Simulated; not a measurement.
## W2C monolayer under biaxial strain in the plane of the sheet

Wanted: the shifts of the zone-centre modes of W2C monolayer with strain.

Method: DFT PBE, scalar-relativistic, plane waves, PAW; PAW set soft_1.

Most raw output is cut from this account.

### Step 1. Set-up

The cell holds 3 atoms: 1 C and 2 W. Its edges and angles: a = 2.900 Å, b = 2.900 Å, c = 28.600 Å, α = 90.0°, β = 90.0°, γ = 120.0°. Vacuum lies along c. The height across the vacuum is the one that the program set for its solve, not the one typed.

### Step 2. A rough relaxation first

The start is far from rest, so a relaxation with loose tolerances brings it close first. The program lengthens the typed cell of 20.0 Å along the normal to 28.6 Å, as its cut-off of the electrostatics needs, and moves no atom.

input.yaml

```yaml
crystal:
  lattice:
    - [2.9, 0.0, 0.0]
    - [-1.45, 2.51147, 0.0]
    - [0.0, 0.0, 20.0]
  atoms:
    - { symbol: C, position: [0.0, 0.0, 0.5] }
    - { symbol: W, position: [0.333333, 0.666667, 0.56] }
    - { symbol: W, position: [0.666667, 0.333333, 0.44] }
  periodic: [true, true, false]
kpoints:
  mp_grid: { grid: [9, 9, 1] }
hamiltonian:
  xc: pbe
  pseudopotentials: { kind: paw, paw: { folder: soft_1 } }
scf:
  occupations: { method: gaussian, width: 0.1 }
output:
  forces: true
  stress: true
  eigenvalues: true
relax:
  adjacent_minimum: "off"
  f_tol: 0.05
  max_steps: 80
  cell: { stress_2d_tol: 0.02 }
```

Command:

```bash
$ dft run input.yaml --threads 4 --pin off --max-ram 16384MiB --backend cpu --events-out ev --progress --plain --runs-dir out
```

The job ended after 13 s (4 threads of Arm Neoverse V2, shared host; peak memory 0.47 GiB; 45 s of CPU time).

Relaxation path:

```tsv
step	energy less that of the first step (eV)	largest force component (eV/Å)	volume (Å³)
1	0.0000	1.4053	208.30
2	-0.0969	0.2490	218.72
3	-0.1108	0.2106	215.36
4	-0.1339	0.8797	202.83
5	-0.1566	0.4684	206.48
6	-0.1765	0.3425	204.56
7	0.3718	2.0833	188.32
8	-0.1836	0.0756	203.70
9	-0.1839	0.0026	203.56
10	-0.1839	0.0009	203.73
11	-0.1839	0.0014	203.69
12*	-0.1831	0.0013	203.69
```

Relaxation steps marked * repeat the geometry before them on a plane-wave basis chosen anew for their cell, so energy and pressure can jump there. Relaxation step 7 was tried and not accepted.

The run keeps the 12 symmetry operations that it works with, so distortions that break them were not tested.

```tsv
cell as run	before	after	change
a (Å)	2.900	2.868	-1.1 %
b (Å)	2.900	2.868	-1.1 %
```

The atoms that moved most (Å, along periodic axes as changes of fractional coordinates times the final cell, across vacuum about the mean position):

```tsv
atom	dx	dy	dz	length
W3	0.000	0.000	-0.134	0.134
W2	0.000	0.000	0.134	0.134
```

The relaxed structure:

```cif
data_structure
_symmetry_space_group_name_H-M 'P 1'
_symmetry_Int_Tables_number 1
_cell_length_a 2.8677
_cell_length_b 2.8677
_cell_length_c 28.6000
_cell_angle_alpha 90.000
_cell_angle_beta 90.000
_cell_angle_gamma 120.000
_cell_volume 203.69
loop_
_atom_site_label
_atom_site_type_symbol
_atom_site_fract_x
_atom_site_fract_y
_atom_site_fract_z
_atom_site_occupancy
C1 C 0.00000 0.00000 0.34965 1
W2 W 0.33333 0.66667 0.39629 1
W3 W 0.66667 0.33333 0.30301 1
```

This step gave:

| Item | Value |
| --- | --- |
| gap on the k-mesh | 0 eV |
| area per atom | 2.374 Å² |

The relaxation ends with a largest force component of 0.0013 eV/Å.

### Step 3. Relaxation

Harmonic phonons are second derivatives at a point where the forces vanish, and they are wanted at zero stress, so atoms and cell are relaxed first.

input.yaml

```yaml
crystal:
  lattice:
    - [2.8676834885, 0.0, 0.0]
    - [-1.4338417442, 2.483486751, 0.0]
    - [0.0, 0.0, 28.6]
  atoms:
    - { symbol: C, position: [0.0, 0.0, 0.3496503497] }
    - { symbol: W, position: [0.3333333333, 0.6666666667, 0.3962911893] }
    - { symbol: W, position: [0.6666666667, 0.3333333333, 0.30300951] }
  periodic: [true, true, false]
kpoints:
  mp_grid: { grid: [18, 18, 1] }
hamiltonian:
  xc: pbe
  pseudopotentials: { kind: paw, paw: { folder: soft_1 } }
scf:
  occupations: { method: gaussian, width: 0.1 }
output:
  forces: true
  stress: true
  eigenvalues: true
  write_density: true
  write_potential: true
  elf: true
  volumetric_format: npy
relax:
  adjacent_minimum: "off"
  f_tol: 0.005
  max_steps: 80
  cell: { stress_2d_tol: 0.02 }
```

Wall time 14 s (4 threads); peak memory 0.55 GiB.

The steps of the relaxation:

```tsv
step	energy less that of the first step (eV)	largest force component (eV/Å)	volume (Å³)
1	0.0000	0.0998	203.69
2	-0.0012	0.0440	205.05
3	-0.0010	0.0789	204.61
4	-0.0014	0.0006	204.86
5*	-0.0016	0.0007	204.86
```

Relaxation steps marked * repeat the geometry before them on a plane-wave basis chosen anew for their cell, so energy and pressure can jump there. Relaxation step 3 was tried and not accepted.

The run keeps the 12 symmetry operations that it works with, so distortions that break them were not tested.

```tsv
cell as run	before	after	change
a (Å)	2.868	2.876	+0.3 %
b (Å)	2.868	2.876	+0.3 %
```

The atoms that moved most (Å, along periodic axes as changes of fractional coordinates times the final cell, across vacuum about the mean position):

```tsv
atom	dx	dy	dz	length
W3	0.000	0.000	0.012	0.012
W2	0.000	0.000	-0.012	0.012
```

Final coordinates:

```
C W
1.0
     2.87591    0.00000    0.00000
    -1.43796    2.49062    0.00000
     0.00000    0.00000   28.60000
C W
1 2
Direct
  0.00000 0.00000 0.34965
  0.33333 0.66667 0.39586
  0.66667 0.33333 0.30344
```

This step gave:

```
area per atom : 2.388 Å²
```

Valence density in the ac plane at fractional y = 0.000, with atoms of C within 0.2 Å of it. It is the smooth field of the valence electrons, not physical close to the nuclei.

Ten steps, logarithmic in the rise over the least value, from '0' (0.0 e/Å³) to '9' (1.6 e/Å³), each cell a mean:
```
000000000000000
000000000000000
000000000000000
000000000000000
000000000000000
000000000000000
000000000000000
000000000000000
000000000000000
000000000000000
000000000000000
000000000000000
111111111111111
455555555555555
777778899887777
999987766778999
777778899887777
555555666655555
111111111111111
000000000000000
000000000000000
000000000000000
000000000000000
000000000000000
```
Columns run along a (2.9 Å), rows up along c (28.6 Å). Atoms in or near the plane, at fractional coordinates: C at (0.00, 0.35).

ELF in the ac plane at fractional y = 0.000, with atoms of C within 0.2 Å of it. It is the smooth field of the valence electrons, not physical close to the nuclei.

Ten even steps from '_' (0.00) to '@' (0.73), each cell a mean:
```
______________________________
______________________________
______________________________
______________________________
______________________________
______________________________
______________________________
______________________________
______________________________
______________________________
______________________________
______________________________
====----::............::----==
@@@@%%**++----::::----++**%%@@
##**++==----========----==++**
==++%%@@@@**==::::==**@@@@%%++
####**==----========----==**##
@@@@%%**++----::::----++**%%@@
======--::::........::::--====
______________________________
______________________________
______________________________
______________________________
______________________________
```
Columns run along a (2.9 Å), rows up along c (28.6 Å). Atoms in or near the plane, at fractional coordinates: C at (0.00, 0.35).

Electrostatic potential energy in the ac plane at fractional y = 0.000, with atoms of C within 0.2 Å of it. With pseudopotentials it is smooth inside the atoms' cores, unlike the true potential.

Ten even steps from '_' (-26 eV) to '@' (0 eV), each cell a mean:
```
@@@@@@@@@@@@@@@@@@@@@@@@@@@@@@
@@@@@@@@@@@@@@@@@@@@@@@@@@@@@@
@@@@@@@@@@@@@@@@@@@@@@@@@@@@@@
@@@@@@@@@@@@@@@@@@@@@@@@@@@@@@
@@@@@@@@@@@@@@@@@@@@@@@@@@@@@@
@@@@@@@@@@@@@@@@@@@@@@@@@@@@@@
@@@@@@@@@@@@@@@@@@@@@@@@@@@@@@
@@@@@@@@@@@@@@@@@@@@@@@@@@@@@@
@@@@@@@@@@@@@@@@@@@@@@@@@@@@@@
@@@@@@@@@@@@@@@@@@@@@@@@@@@@@@
@@@@@@@@@@@@@@@@@@@@@@@@@@@@@@
@@@@@@@@@@@@@@@@@@@@@@@@@@@@@@
@@@@@@@@@@@@@@@@@@@@@@@@@@@@@@
@@@@@@%%%%####****####%%%%@@@@
####****==::..____..::==****##
______..++************++..____
********==::..____..::==******
@@@@@@%%%%##********##%%%%@@@@
@@@@@@@@@@@@@@@@@@@@@@@@@@@@@@
@@@@@@@@@@@@@@@@@@@@@@@@@@@@@@
@@@@@@@@@@@@@@@@@@@@@@@@@@@@@@
@@@@@@@@@@@@@@@@@@@@@@@@@@@@@@
@@@@@@@@@@@@@@@@@@@@@@@@@@@@@@
@@@@@@@@@@@@@@@@@@@@@@@@@@@@@@
```
Columns run along a (2.9 Å; values clipped at the 3rd and 97th percentile), rows up along c (28.6 Å). Atoms in or near the plane, at fractional coordinates: C at (0.00, 0.35).

### Step 4. Tight relaxation

Phonons need small forces and stress, so the relaxation is finished with tight tolerances on 18×18×1 k points.

input.yaml, the sections that differ from step 3:

```yaml
crystal:
  lattice:
    - [2.8759148735, 0.0, 0.0]
    - [-1.4379574367, 2.4906153396, 0.0]
    - [0.0, 0.0, 28.6]
  atoms:
    - { symbol: C, position: [0.0, 0.0, 0.3496503497] }
    - { symbol: W, position: [0.3333333333, 0.6666666667, 0.3958610349] }
    - { symbol: W, position: [0.6666666667, 0.3333333333, 0.3034396644] }
  periodic: [true, true, false]
scf:
  occupations: { method: methfessel_paxton, width: 0.2 }
relax:
  adjacent_minimum: "off"
  f_tol: 0.001
  max_steps: 60
  cell: { stress_2d_tol: 0.002 }
# kpoints, hamiltonian, output: as in step 3
```

Wall time 14 s (4 threads); peak memory 0.55 GiB.

Little changed from the start: no atom moved by 0.005 Å and no cell edge by 0.1 %.

Numbers from this step:

```
area per atom : 2.384 Å²
```

Valence density in the ac plane at fractional y = 0.000, with atoms of C within 0.2 Å of it. It is the smooth field of the valence electrons, not physical close to the nuclei.

Values in e/Å³, 24 rows by 15 columns, each cell a mean:
```
0.0 0.0 0.0 0.0 0.0 0.0 0.0 0.0 0.0 0.0 0.0 0.0 0.0 0.0 0.0
0.0 0.0 0.0 0.0 0.0 0.0 0.0 0.0 0.0 0.0 0.0 0.0 0.0 0.0 0.0
0.0 0.0 0.0 0.0 0.0 0.0 0.0 0.0 0.0 0.0 0.0 0.0 0.0 0.0 0.0
0.0 0.0 0.0 0.0 0.0 0.0 0.0 0.0 0.0 0.0 0.0 0.0 0.0 0.0 0.0
0.0 0.0 0.0 0.0 0.0 0.0 0.0 0.0 0.0 0.0 0.0 0.0 0.0 0.0 0.0
0.0 0.0 0.0 0.0 0.0 0.0 0.0 0.0 0.0 0.0 0.0 0.0 0.0 0.0 0.0
0.0 0.0 0.0 0.0 0.0 0.0 0.0 0.0 0.0 0.0 0.0 0.0 0.0 0.0 0.0
0.0 0.0 0.0 0.0 0.0 0.0 0.0 0.0 0.0 0.0 0.0 0.0 0.0 0.0 0.0
0.0 0.0 0.0 0.0 0.0 0.0 0.0 0.0 0.0 0.0 0.0 0.0 0.0 0.0 0.0
0.0 0.0 0.0 0.0 0.0 0.0 0.0 0.0 0.0 0.0 0.0 0.0 0.0 0.0 0.0
0.0 0.0 0.0 0.0 0.0 0.0 0.0 0.0 0.0 0.0 0.0 0.0 0.0 0.0 0.0
0.0 0.0 0.0 0.0 0.0 0.0 0.0 0.0 0.0 0.0 0.0 0.0 0.0 0.0 0.0
0.0 0.0 0.0 0.0 0.0 0.0 0.0 0.0 0.0 0.0 0.0 0.0 0.0 0.0 0.0
0.1 0.1 0.1 0.2 0.2 0.2 0.2 0.2 0.2 0.2 0.2 0.2 0.2 0.1 0.1
0.5 0.5 0.5 0.5 0.5 0.7 0.9 1.0 1.0 0.9 0.7 0.5 0.5 0.5 0.5
1.6 1.6 1.4 1.1 0.7 0.5 0.4 0.3 0.3 0.4 0.5 0.7 1.1 1.4 1.6
0.5 0.5 0.5 0.5 0.5 0.7 0.9 1.0 1.0 0.9 0.7 0.5 0.5 0.5 0.5
0.2 0.2 0.2 0.2 0.2 0.2 0.2 0.3 0.3 0.2 0.2 0.2 0.2 0.2 0.2
0.0 0.0 0.0 0.0 0.0 0.0 0.0 0.0 0.0 0.0 0.0 0.0 0.0 0.0 0.0
0.0 0.0 0.0 0.0 0.0 0.0 0.0 0.0 0.0 0.0 0.0 0.0 0.0 0.0 0.0
0.0 0.0 0.0 0.0 0.0 0.0 0.0 0.0 0.0 0.0 0.0 0.0 0.0 0.0 0.0
0.0 0.0 0.0 0.0 0.0 0.0 0.0 0.0 0.0 0.0 0.0 0.0 0.0 0.0 0.0
0.0 0.0 0.0 0.0 0.0 0.0 0.0 0.0 0.0 0.0 0.0 0.0 0.0 0.0 0.0
0.0 0.0 0.0 0.0 0.0 0.0 0.0 0.0 0.0 0.0 0.0 0.0 0.0 0.0 0.0
```
Columns run along a (2.9 Å), rows up along c (28.6 Å). Atoms in or near the plane, at fractional coordinates: C at (0.00, 0.35).

Electrostatic potential energy in the ac plane at fractional y = 0.000, with atoms of C within 0.2 Å of it. With pseudopotentials it is smooth inside the atoms' cores, unlike the true potential.

Ten even steps from '0' (-26 eV) to '9' (0 eV), each cell a mean:
```
999999999999999
999999999999999
999999999999999
999999999999999
999999999999999
999999999999999
999999999999999
999999999999999
999999999999999
999999999999999
999999999999999
999999999999999
999999999999999
999887766778899
776642100124667
000156666665100
666642100124666
999887666678899
999999999999999
999999999999999
999999999999999
999999999999999
999999999999999
999999999999999
```
Columns run along a (2.9 Å; values clipped at the 3rd and 97th percentile), rows up along c (28.6 Å). Atoms in or near the plane, at fractional coordinates: C at (0.00, 0.35).

ELF in the ac plane at fractional y = 0.000, with atoms of C within 0.2 Å of it. It is the smooth field of the valence electrons, not physical close to the nuclei.

Ten even steps from '0' (0.00) to '9' (0.73), each cell a mean:
```
000000000000000
000000000000000
000000000000000
000000000000000
000000000000000
000000000000000
000000000000000
000000000000000
000000000000000
000000000000000
000000000000000
000000000000000
443321111112334
998653322335689
765433444433456
458996422469985
776433444433467
998653322335689
444322111122344
000000000000000
000000000000000
000000000000000
000000000000000
000000000000000
```
Columns run along a (2.9 Å), rows up along c (28.6 Å). Atoms in or near the plane, at fractional coordinates: C at (0.00, 0.35).

The largest force component left is 0.010 meV/Å, within the tolerances set.

### Step 5. Zone-centre response at rest

The force constants come from the linear response of the density to a displacement.

The modes at rest are the reference of the series.

input.yaml, the sections that differ from step 4:

```yaml
crystal:
  lattice:
    - [2.8739283236, 0.0, 0.0]
    - [-1.4369641618, 2.4888949369, 0.0]
    - [0.0, 0.0, 28.6]
  atoms:
    - { symbol: C, position: [0.0, 0.0, 0.3496503497] }
    - { symbol: W, position: [0.3333333333, 0.6666666667, 0.395965656] }
    - { symbol: W, position: [0.6666666667, 0.3333333333, 0.3033350434] }
  periodic: [true, true, false]
output:
  eigenvalues: true
phonons:
  method: dfpt
# kpoints, hamiltonian, scf: as in step 4
# relax: removed
```

It took 73 s on 4 threads; peak memory 1.4 GiB.

This step gave:

| Quantity | Value |
| --- | --- |
| sum-rule residual before enforcement | 4.50e-5 eV/Å² |
| point group | -3m |
| highest optical mode at the zone centre (no LO-TO term) | 713.2 cm⁻¹ |
| lowest optical zone-centre mode | 93.6 cm⁻¹ |

Patterns of degenerate modes are one choice out of their space. The modes at Γ (shares of kinetic energy by element, %):

```tsv
mode	frequency (cm⁻¹)	symmetry	C %	W %
1	0.0	acoustic	3	97
2	0.0	acoustic	3	97
3	0.0	acoustic	3	97
4	93.6	Eg	0	100
5	93.6	Eg	0	100
6	157.3	A1g	0	100
7	579.3	Eu	97	3
8	579.3	Eu	97	3
9	713.2	A2u	97	3
```

Displacements in mode 5 (93.6 cm⁻¹), the largest set to 1:
```
C1   0.00  0.00  0.00
W2   1.00 -0.01  0.00
W3  -1.00  0.01  0.00
```

Displacements in mode 6 (157.3 cm⁻¹), the largest set to 1:
```
C1   0.00  0.00  0.00
W2   0.00  0.00 -1.00
W3   0.00  0.00  1.00
```

Before it was imposed, the acoustic sum rule was missed by 4.5e-5 eV/Å². Small misses are needed for a sound result but don't prove that mesh and cutoff are converged. The lowest optical mode is real, 93.6 cm⁻¹.

### Step 6. A member of the series: biaxial strain of +5 % in the plane of the sheet

The cell takes a biaxial strain of +5 % in the plane of the sheet. The cell is held, and the atoms relax in it.

input.yaml, the sections that differ from step 5:

```yaml
crystal:
  lattice:
    - [3.0176247398, 0.0, 0.0]
    - [-1.5088123699, 2.6133396837, 0.0]
    - [0.0, 0.0, 28.6]
  atoms:
    - { symbol: C, position: [0.0, 0.0, 0.3496503497] }
    - { symbol: W, position: [0.3333333333, 0.6666666667, 0.3916192732] }
    - { symbol: W, position: [0.6666666667, 0.3333333333, 0.3076814262] }
  periodic: [true, true, false]
output:
  forces: true
  stress: true
  eigenvalues: true
relax:
  adjacent_minimum: "off"
  f_tol: 0.001
  max_steps: 60
# kpoints, hamiltonian, scf: as in step 5
# phonons: removed
```

Wall time 13 s (4 threads); peak memory 0.59 GiB; 48 s of CPU time.

Step by step:

```tsv
step	energy less that of the first step (eV)	largest force component (eV/Å)
1	0.0000	0.3969
2	-0.0085	0.0286
3	-0.0085	0.0010
4	-0.0085	0.0010
5	-0.0085	0.0006
```

The run keeps the 12 symmetry operations that it works with, so distortions that break them were not tested.

The atoms that moved most (Å):

```tsv
atom	dx	dy	dz	length
W2	0.000	0.000	-0.022	0.022
W3	0.000	0.000	0.022	0.022
```

The relaxed structure:

```cif
data_structure
_symmetry_space_group_name_H-M 'P 1'
_symmetry_Int_Tables_number 1
_cell_length_a 3.0176
_cell_length_b 3.0176
_cell_length_c 28.6000
_cell_angle_alpha 90.000
_cell_angle_beta 90.000
_cell_angle_gamma 120.000
_cell_volume 225.54
loop_
_atom_site_label
_atom_site_type_symbol
_atom_site_fract_x
_atom_site_fract_y
_atom_site_fract_z
_atom_site_occupancy
C1 C 0.00000 0.00000 0.34965 1
W2 W 0.33333 0.66667 0.39086 1
W3 W 0.66667 0.33333 0.30844 1
```

Numbers from this step:

```yaml
area_per_atom: 2.629 Å²
```

The largest force component left is 0.63 meV/Å.

### Step 7. Zone-centre modes of the member: biaxial strain of +5 % in the plane of the sheet

The zone-centre modes follow for biaxial strain of +5 % in the plane of the sheet.

input.yaml, the sections that differ from step 6:

```yaml
crystal:
  lattice:
    - [3.0176247398, 0.0, 0.0]
    - [-1.5088123699, 2.6133396837, 0.0]
    - [0.0, 0.0, 28.6]
  atoms:
    - { symbol: C, position: [0.0, 0.0, 0.3496503497] }
    - { symbol: W, position: [0.3333333333, 0.6666666667, 0.3908617658] }
    - { symbol: W, position: [0.6666666667, 0.3333333333, 0.3084389336] }
  periodic: [true, true, false]
output:
  eigenvalues: true
phonons:
  method: dfpt
# kpoints, hamiltonian, scf: as in step 6
# relax: removed
```

It took 84 s on 4 threads; peak memory 1.5 GiB.

Numbers from this step:

```yaml
sum_rule_residual_before_enforcement: 5.54e-5 eV/Å²
highest_optical_mode_at_the_zone_centre_no_lo_to_term: 656.0 cm⁻¹
lowest_optical_zone_centre_mode: 120.1 cm⁻¹
```

[end of part 1 of 2]

[Logs are printed without paths, hosts, clocks, repeated set-up lines and the standing remarks that a program may print on its own settings, such as how far it seeks lower states.]

[Hosts, paths, dates, database ids (printed as entryN), source tags and the programs' standing remarks are cut or masked in the printed files.]
